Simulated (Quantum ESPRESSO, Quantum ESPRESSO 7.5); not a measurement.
# CaF2, fluorite type, strained in the (001) plane: a series in biaxial strain in the plane

Wanted: a table for CaF2, fluorite type, strained in the (001) plane against biaxial strain in the plane, and what can be fitted to it.

Calculated with Quantum ESPRESSO 7.5; plane-wave DFT, PBE, GBRV ultrasoft pseudopotentials.

Most raw output is cut from this account.

## 1. Starting point

Symmetry: Fm-3m, No. 225, cubic system. The conventional cell has a = 5.500 Å, b = 5.500 Å, c = 5.500 Å, α = 90.00°, β = 90.00°, γ = 90.00°. Nearest to Ca lie 8 F at 2.38 Å. Nearest to F lie 4 Ca at 2.38 Å. Farther neighbours and most contacts between anions are not listed.

Structure file:

```cif
data_structure
_symmetry_space_group_name_H-M 'P 1'
_symmetry_Int_Tables_number 1
_cell_length_a 3.8891
_cell_length_b 3.8891
_cell_length_c 5.5000
_cell_angle_alpha 90.000
_cell_angle_beta 90.000
_cell_angle_gamma 90.000
_cell_volume 83.19
loop_
_atom_site_label
_atom_site_type_symbol
_atom_site_fract_x
_atom_site_fract_y
_atom_site_fract_z
_atom_site_occupancy
Ca1 Ca 0.00000 0.00000 0.00000 1
F2 F 0.50000 0.00000 0.25000 1
F3 F 0.00000 0.50000 0.25000 1
Ca4 Ca 0.50000 0.50000 0.50000 1
F5 F 0.50000 0.00000 0.75000 1
F6 F 0.00000 0.50000 0.75000 1
```

Set-up: The cubic cell is relaxed first; each member is held at its strain in the plane while the axis along [001] relaxes. pwcond (ikind = 0) gives the complex bands along [001] at three points across. Fixed occupations.

Members -2, -1, 0, 1 and 2 took the same steps and show in the table alone.

## 2. Relaxing cell and ions of the reference

The bulk crystal is relaxed in cell and atoms; the members are built on its lattice constants.

File ref.vc.in:

```
&control
  prefix = 'ref.vc'
  outdir = './out'
  pseudo_dir = './pseudo'
  nstep = 40
  forc_conv_thr = 0.001
  calculation = 'vc-relax'
/
&system
  ibrav = 0
  nat = 6
  ntyp = 2
  ecutwfc = 50
  ecutrho = 250
  occupations = 'fixed'
/
&electrons
  conv_thr = 1e-10
  mixing_beta = 0.6
  electron_maxstep = 120
/
&ions
/
&cell
  press_conv_thr = 0.2
/
ATOMIC_SPECIES
  Ca  40.0780  ca_pbe_v1.uspp.F.UPF
  F   18.9984  f_pbe_v1.4.uspp.F.UPF
CELL_PARAMETERS angstrom
  3.88908729652601 0.00000000000000 0.00000000000000
  0.00000000000000 3.88908729652601 0.00000000000000
  0.00000000000000 0.00000000000000 5.50000000000000
ATOMIC_POSITIONS crystal
  Ca  0.000000000000 0.000000000000 0.000000000000
  F   0.500000000000 0.000000000000 0.250000000000
  F   0.000000000000 0.500000000000 0.250000000000
  Ca  0.500000000000 0.500000000000 0.500000000000
  F   0.500000000000 0.000000000000 0.750000000000
  F   0.000000000000 0.500000000000 0.750000000000
K_POINTS automatic
  6 6 6 0 0 0
```

Run with:

```console
$ OMP_NUM_THREADS=1 mpirun -n 4 pw.x -nk 4 -in ref.vc.in > ref.vc.out
```

It took 79 s on 4 MPI ranks of Arm Neoverse V1, shared host; peak memory 0.43 GiB; 5.3 min of CPU time.

Step by step:

```
step  energy less that of the first step (eV)  largest force (eV/Å)  volume (Å³)
   1                                   0.0000                0.0000        83.19
   2                                  -0.0003                0.0000        83.35
   3                                  -0.0005                0.0000        83.54
   4                                  -0.0005                0.0000        83.60
   5                                  -0.0006                0.0000        83.60
```

```
conventional cell, symmetrised  before  after  change
                         a (Å)   5.500  5.509  +0.2 %
                         b (Å)   5.500  5.509  +0.2 %
                         c (Å)   5.500  5.509  +0.2 %
              volume (Å³/atom)   13.86  13.93  +0.5 %
```

The relaxed structure:

```xyz
6
Lattice="3.8955 0.0000 0.0000 0.0000 3.8955 0.0000 0.0000 0.0000 5.5091" Properties=species:S:1:pos:R:3 pbc="T T T"
Ca    0.0000    0.0000    0.0000
F     1.9478    0.0000    1.3773
F     0.0000    1.9478    1.3773
Ca    1.9478    1.9478    2.7545
F     1.9478    0.0000    4.1318
F     0.0000    1.9478    4.1318
```

 The last row is no step: it is a fresh SCF in the final cell with a new plane-wave basis, -0 meV from the row before.

Numbers from this step:

| Property | Result |
| --- | --- |
| free energy | -4699.6750 eV |
| valence top, on the run's zero | 3.124 eV |

## 3. Relaxing cell and ions, -4 %

What the set-up leaves free in this member is relaxed.

File m0.relax.in:

```
&control
  prefix = 'm0.relax'
  outdir = './out'
  pseudo_dir = './pseudo'
  nstep = 40
  forc_conv_thr = 0.001
  calculation = 'vc-relax'
/
&system
  ibrav = 0
  nat = 6
  ntyp = 2
  ecutwfc = 50
  ecutrho = 250
  occupations = 'fixed'
/
&electrons
  conv_thr = 1e-10
  mixing_beta = 0.6
  electron_maxstep = 120
/
&ions
/
&cell
  cell_dofree = 'z'
  press_conv_thr = 0.3
/
ATOMIC_SPECIES
  Ca  40.0780  ca_pbe_v1.uspp.F.UPF
  F   18.9984  f_pbe_v1.4.uspp.F.UPF
CELL_PARAMETERS angstrom
  3.73969692960000 0.00000000000000 0.00000000000000
  0.00000000000000 3.73969692960000 0.00000000000000
  0.00000000000000 0.00000000000000 5.50908995300000
ATOMIC_POSITIONS crystal
  Ca  0.000000000000 0.000000000000 0.000000000000
  F   0.500000000000 0.000000000000 0.250000000400
  F   0.000000000000 0.500000000000 0.250000000400
  Ca  0.500000000000 0.500000000000 0.500000000000
  F   0.500000000000 0.000000000000 0.749999999600
  F   0.000000000000 0.500000000000 0.749999999600
K_POINTS automatic
  6 6 6 0 0 0
```

Run with:

```console
$ OMP_NUM_THREADS=1 mpirun -n 4 pw.x -nk 4 -in m0.relax.in > m0.relax.out
```

Run time: 62 s. Hardware: 4 MPI ranks; peak memory 0.41 GiB; 4.1 min of CPU time.

Relaxation path:

```
step  energy less that of the first step (eV)  largest force (eV/Å)  volume (Å³)
   1                                   0.0000                0.0000        77.05
   2                                  -0.0121                0.0000        77.60
   3                                  -0.0218                0.0000        78.42
   4                                  -0.0229                0.0000        78.80
   5                                  -0.0232                0.0000        78.80
```

```
conventional cell, symmetrised  before  after  change
                         a (Å)   3.740  3.740  +0.0 %
                         b (Å)   3.740  3.740  +0.0 %
                         c (Å)   5.509  5.635  +2.3 %
              volume (Å³/atom)   12.84  13.13  +2.3 %
```

Final coordinates:

```xyz
6
Lattice="3.7397 0.0000 0.0000 0.0000 3.7397 0.0000 0.0000 0.0000 5.6346" Properties=species:S:1:pos:R:3 pbc="T T T"
Ca    0.0000    0.0000    0.0000
F     1.8698    0.0000    1.4086
F     0.0000    1.8698    1.4086
Ca    1.8698    1.8698    2.8173
F     1.8698    0.0000    4.2259
F     0.0000    1.8698    4.2259
```

 The last row is no step: it is a fresh SCF in the final cell with a new plane-wave basis, -0 meV from the row before.

Read from the output:

* free energy: -4699.5188 eV
* valence top, on the run's zero: 3.858 eV

## 4. Self-consistent run, -4 %

The self-consistent run of this member.

File m0.scf.in:

```
&control
  prefix = 'm0.scf'
  outdir = './out'
  pseudo_dir = './pseudo'
  calculation = 'scf'
  tprnfor = .true.
/
&system
  ibrav = 0
  nat = 6
  ntyp = 2
  ecutwfc = 40
  ecutrho = 200
  occupations = 'fixed'
  nbnd = 28
/
&electrons
  conv_thr = 1e-09
  mixing_beta = 0.6
  electron_maxstep = 120
/
ATOMIC_SPECIES
  Ca  40.0780  ca_pbe_v1.uspp.F.UPF
  F   18.9984  f_pbe_v1.4.uspp.F.UPF
CELL_PARAMETERS angstrom
  3.73969693000000 0.00000000000000 0.00000000000000
  0.00000000000000 3.73969693000000 0.00000000000000
  0.00000000000000 0.00000000000000 5.63456925300000
ATOMIC_POSITIONS crystal
  Ca  0.000000000000 0.000000000000 0.000000000000
  F   0.500000000000 0.000000000000 0.250000000300
  F   0.000000000000 0.500000000000 0.250000000300
  Ca  0.500000000000 0.500000000000 0.500000000000
  F   0.500000000000 0.000000000000 0.749999999700
  F   0.000000000000 0.500000000000 0.749999999700
K_POINTS automatic
  6 6 6 0 0 0
```

Run with:

```console
$ OMP_NUM_THREADS=1 mpirun -n 4 pw.x -nk 4 -in m0.scf.in > m0.scf.out
```

Wall time 13 s (4 MPI ranks); peak memory 0.33 GiB.

Read from the output:

| Item | Value |
| --- | --- |
| free energy | -4699.5040 eV |
| conduction bottom, on the run's zero | 11.11 eV |
| gap by band count | 7.250 eV |

## 5. Complex band structure, -4 %

pwcond with ikind = 0 solves for the decaying states at each energy.

File m0.cbs.in:

```
&inputcond
  outdir = './out'
  prefixl = 'm0.scf'
  band_file = 'm0.cbs'
  ikind = 0
  ewind = 4.0
  epsproj = 1e-05
  nz1 = 7
  energy0 = 9.45
  denergy = -0.15
/
3
  0.00000000 0.00000000 1.00000000
  0.50000000 0.00000000 1.00000000
  0.50000000 0.50000000 1.00000000
71
```

Run with:

```console
$ OMP_NUM_THREADS=1 mpirun -n 4 pwcond.x -in m0.cbs.in > m0.cbs.out
```

Run time: 3 min. Hardware: 4 MPI ranks; peak memory 0.26 GiB.

K across = (0, 0) in the cell's reciprocal vectors; values within 0.0025 1/Å of each other count once, columns are sorted by size at each energy, a dash where no further value was kept. Table of Im kz of the slowest decaying states by energy, zero at the highest filled level of the SCF mesh:

```
energy (eV)  decay 1 (Å⁻¹)  decay 2 (Å⁻¹)  decay 3 (Å⁻¹)
      -1.05          0.481          0.935           1.36
      -0.75           0.45          0.854           1.35
      -0.30          0.109          0.246          0.521
       0.00          0.268          0.318          0.626
       0.45          0.384           0.39          0.811
       0.75          0.425          0.435           0.88
       1.05          0.452          0.476          0.931
       1.50          0.483          0.523          0.989
       1.80          0.498          0.547           1.02
       2.25          0.515          0.576           1.05
       2.55          0.522          0.591           1.07
       3.00          0.527          0.608           1.10
       3.30          0.527          0.616           1.09
       3.60          0.524          0.622           1.06
       4.05          0.515          0.627           1.02
       4.35          0.505          0.628          0.997
       4.80          0.485          0.625          0.951
       5.10          0.466          0.621          0.918
       5.40          0.444          0.615          0.883
       5.85          0.401          0.602          0.824
       6.15          0.365          0.591          0.779
       6.60          0.291          0.568          0.702
       6.90          0.219           0.55           0.64
       7.35          0.515           0.52          0.781
       7.65          0.402          0.485          0.747
       7.95          0.168           0.45          0.709
       8.40          0.127          0.379          0.635
       8.70          0.212          0.313          0.556
       9.15          0.128          0.361          0.425
       9.45          0.514          0.974           1.90
```

K across = (1/2, 0) in the cell's reciprocal vectors; values within 0.0025 1/Å of each other count once, columns are sorted by size at each energy, a dash where no further value was kept. Table of Im kz of the slowest decaying states by energy, zero at the highest filled level of the SCF mesh:

```
energy (eV)  decay 1 (Å⁻¹)  decay 2 (Å⁻¹)  decay 3 (Å⁻¹)
     -1.050          0.092          0.095          0.272
     -0.450          0.224          0.558              -
      0.000          0.414            0.7          0.797
      0.450          0.512           0.79          0.888
      1.050          0.595          0.871          0.972
      1.500          0.639          0.914           1.02
      1.950          0.672          0.946           1.05
      2.550          0.703          0.978           1.08
      3.000           0.72          0.994           1.09
      3.450          0.732           1.01           1.09
      4.050           0.74           1.01           1.08
      4.500          0.741           1.02           1.07
      4.950          0.738           1.01           1.05
      5.550          0.725           1.00           1.01
      6.000          0.708          0.982          0.992
      6.450          0.682          0.953          0.975
      7.050           0.63          0.917          0.943
      7.500          0.574          0.897           0.91
      7.950          0.498          0.864          0.889
      8.550          0.343          0.767           0.92
      9.000          0.619          0.686          0.999
```

K across = (1/2, 1/2) in the cell's reciprocal vectors; values within 0.0025 1/Å of each other count once, columns are sorted by size at each energy, a dash where no further value was kept. Table of Im kz of the slowest decaying states by energy, zero at the highest filled level of the SCF mesh:

```
energy (eV)  decay 1 (Å⁻¹)  decay 2 (Å⁻¹)  decay 3 (Å⁻¹)
     -1.050          0.568           1.00           1.85
     -0.450          0.404           0.56          0.682
      0.000          0.558          0.741           1.78
      0.450          0.652          0.772          0.787
      1.050          0.738          0.833          0.994
      1.500          0.784          0.859           1.08
      1.950          0.821          0.879           1.15
      2.550          0.859          0.898           1.20
      3.000          0.882          0.906           1.23
      3.450          0.901           0.91           1.25
      4.050          0.906          0.922           1.27
      4.500          0.896          0.934           1.28
      4.950           0.88          0.945           1.28
      5.550          0.844          0.957           1.28
      6.000          0.805          0.965           1.27
      6.450           0.75          0.973           1.23
      7.050          0.644          0.982           1.19
      7.500          0.516          0.989           1.17
      7.950          0.222          0.226          0.996
      8.550          0.357           1.00           1.03
      9.000          0.415          0.783           1.01
```

## 6. Relaxing cell and ions, -3 %

File m1.relax.in:

```
&control
  prefix = 'm1.relax'
  outdir = './out'
  pseudo_dir = './pseudo'
  nstep = 40
  forc_conv_thr = 0.001
  calculation = 'vc-relax'
/
&system
  ibrav = 0
  nat = 6
  ntyp = 2
  ecutwfc = 50
  ecutrho = 250
  occupations = 'fixed'
/
&electrons
  conv_thr = 1e-10
  mixing_beta = 0.6
  electron_maxstep = 120
/
&ions
/
&cell
  cell_dofree = 'z'
  press_conv_thr = 0.3
/
ATOMIC_SPECIES
  Ca  40.0780  ca_pbe_v1.uspp.F.UPF
  F   18.9984  f_pbe_v1.4.uspp.F.UPF
CELL_PARAMETERS angstrom
  3.77865210595000 0.00000000000000 0.00000000000000
  0.00000000000000 3.77865210595000 0.00000000000000
  0.00000000000000 0.00000000000000 5.50908995300000
ATOMIC_POSITIONS crystal
  Ca  0.000000000000 0.000000000000 0.000000000000
  F   0.500000000000 0.000000000000 0.250000000400
  F   0.000000000000 0.500000000000 0.250000000400
  Ca  0.500000000000 0.500000000000 0.500000000000
  F   0.500000000000 0.000000000000 0.749999999600
  F   0.000000000000 0.500000000000 0.749999999600
K_POINTS automatic
  6 6 6 0 0 0
```

Run with:

```console
$ OMP_NUM_THREADS=1 mpirun -n 4 pw.x -nk 4 -in m1.relax.in > m1.relax.out
```

Run time: 75 s. Hardware: 4 MPI ranks; peak memory 0.42 GiB; 5 min of CPU time.

The steps of the relaxation:

```
step  energy less that of the first step (eV)  largest force (eV/Å)  volume (Å³)
   1                                   0.0000                0.0000        78.66
   2                                  -0.0061                0.0000        79.05
   3                                  -0.0112                0.0000        79.64
   4                                  -0.0120                0.0000        79.97
   5                                  -0.0122                0.0000        79.97
```

```
conventional cell, symmetrised  before  after  change
                         a (Å)   3.779  3.779  +0.0 %
                         b (Å)   3.779  3.779  +0.0 %
                         c (Å)   5.509  5.601  +1.7 %
              volume (Å³/atom)   13.11  13.33  +1.7 %
```

The relaxed structure:

```xyz
6
Lattice="3.7787 0.0000 0.0000 0.0000 3.7787 0.0000 0.0000 0.0000 5.6009" Properties=species:S:1:pos:R:3 pbc="T T T"
Ca    0.0000    0.0000    0.0000
F     1.8893    0.0000    1.4002
F     0.0000    1.8893    1.4002
Ca    1.8893    1.8893    2.8005
F     1.8893    0.0000    4.2007
F     0.0000    1.8893    4.2007
```

 The last row is no step: it is a fresh SCF in the final cell with a new plane-wave basis, -0 meV from the row before.

This step gave:

```
free energy                    : -4699.5885 eV
valence top, on the run's zero : 3.661 eV
```

## 7. Self-consistent run, -3 %

File m1.scf.in:

```
&control
  prefix = 'm1.scf'
  outdir = './out'
  pseudo_dir = './pseudo'
  calculation = 'scf'
  tprnfor = .true.
/
&system
  ibrav = 0
  nat = 6
  ntyp = 2
  ecutwfc = 40
  ecutrho = 200
  occupations = 'fixed'
  nbnd = 28
/
&electrons
  conv_thr = 1e-09
  mixing_beta = 0.6
  electron_maxstep = 120
/
ATOMIC_SPECIES
  Ca  40.0780  ca_pbe_v1.uspp.F.UPF
  F   18.9984  f_pbe_v1.4.uspp.F.UPF
CELL_PARAMETERS angstrom
  3.77865210600000 0.00000000000000 0.00000000000000
  0.00000000000000 3.77865210600000 0.00000000000000
  0.00000000000000 0.00000000000000 5.60094868000000
ATOMIC_POSITIONS crystal
  Ca  0.000000000000 0.000000000000 0.000000000000
  F   0.500000000000 0.000000000000 0.250000000200
  F   0.000000000000 0.500000000000 0.250000000200
  Ca  0.500000000000 0.500000000000 0.500000000000
  F   0.500000000000 0.000000000000 0.749999999800
  F   0.000000000000 0.500000000000 0.749999999800
K_POINTS automatic
  6 6 6 0 0 0
```

Run with:

```console
$ OMP_NUM_THREADS=1 mpirun -n 4 pw.x -nk 4 -in m1.scf.in > m1.scf.out
```

It took 13 s on 4 MPI ranks; peak memory 0.34 GiB; 52 s of CPU time.

Numbers from this step:

```
free energy                          : -4699.5737 eV
conduction bottom, on the run's zero : 10.91 eV
```

## 8. Complex bands with pwcond.x, -3 %

m1.cbs.in, as its differences from the input of step 5:

```diff
@@ -2,4 +2,4 @@
   outdir = './out'
-  prefixl = 'm0.scf'
-  band_file = 'm0.cbs'
+  prefixl = 'm1.scf'
+  band_file = 'm1.cbs'
   ikind = 0
```

Run with:

```console
$ OMP_NUM_THREADS=1 mpirun -n 4 pwcond.x -in m1.cbs.in > m1.cbs.out
```

It took 3 min on 4 MPI ranks; peak memory 0.26 GiB.

K across = (0, 0) in the cell's reciprocal vectors; values within 0.0025 1/Å of each other count once, columns are sorted by size at each energy, a dash where no further value was kept. Im kz of the slowest decaying states against energy, zero at the highest filled level of the SCF mesh:

```
energy (eV)  decay 1 (Å⁻¹)  decay 2 (Å⁻¹)  decay 3 (Å⁻¹)
      -1.05          0.482          0.917           1.36
      -0.75          0.458          0.838           1.34
      -0.45          0.139          0.271          0.692
      -0.15          0.153          0.256          0.466
       0.00          0.232          0.293          0.617
       0.15          0.286          0.325          0.701
       0.30          0.328          0.351          0.761
       0.60          0.394          0.847           1.27
       0.90          0.428          0.443          0.907
       1.20          0.454          0.482          0.954
       1.50          0.476          0.513          0.991
       1.80          0.492          0.539           1.02
       2.10          0.505          0.561           1.05
       2.40          0.515          0.579           1.07
       2.70          0.521          0.593           1.09
       2.85          0.524          0.599           1.09
       3.15          0.526           0.61           1.10
       3.45          0.525          0.618           1.07
       3.75          0.521          0.624           1.05
       4.05          0.515          0.627           1.02
       4.35          0.506          0.629          0.992
       4.65          0.493          0.629          0.962
       4.95          0.477          0.626           0.93
       5.25          0.457          0.622          0.895
       5.55          0.432          0.616          0.859
       5.70          0.418          0.612          0.839
       6.00          0.385          0.602          0.797
       6.30          0.344           0.59          0.751
       6.60          0.291          0.575          0.698
       6.90          0.219          0.558          0.637
       7.20          0.084          0.536          0.564
       7.50          0.469          0.511          0.756
       7.80          0.326           0.48          0.722
       8.10          0.442          0.682          0.819
       8.25           0.42          0.659          0.773
       8.55          0.148          0.366            0.6
       8.85          0.188          0.292          0.499
       9.15           0.17          0.299          0.401
       9.45          0.498          0.988           1.84
```

[end of part 1 of 2]

[Logs are printed without paths, hosts, clocks, repeated set-up lines and the standing remarks that a program may print on its own settings, such as how far it seeks lower states.]

[Hosts, paths, dates, database ids (printed as entryN), source tags and the programs' standing remarks are cut or masked in the printed files.]

[Maps of the electrostatic potential energy from the unnamed code leave out the sawtooth potential of an applied field or a dipole correction, so their vacuum need not be flat; planar profiles and work functions include it.]
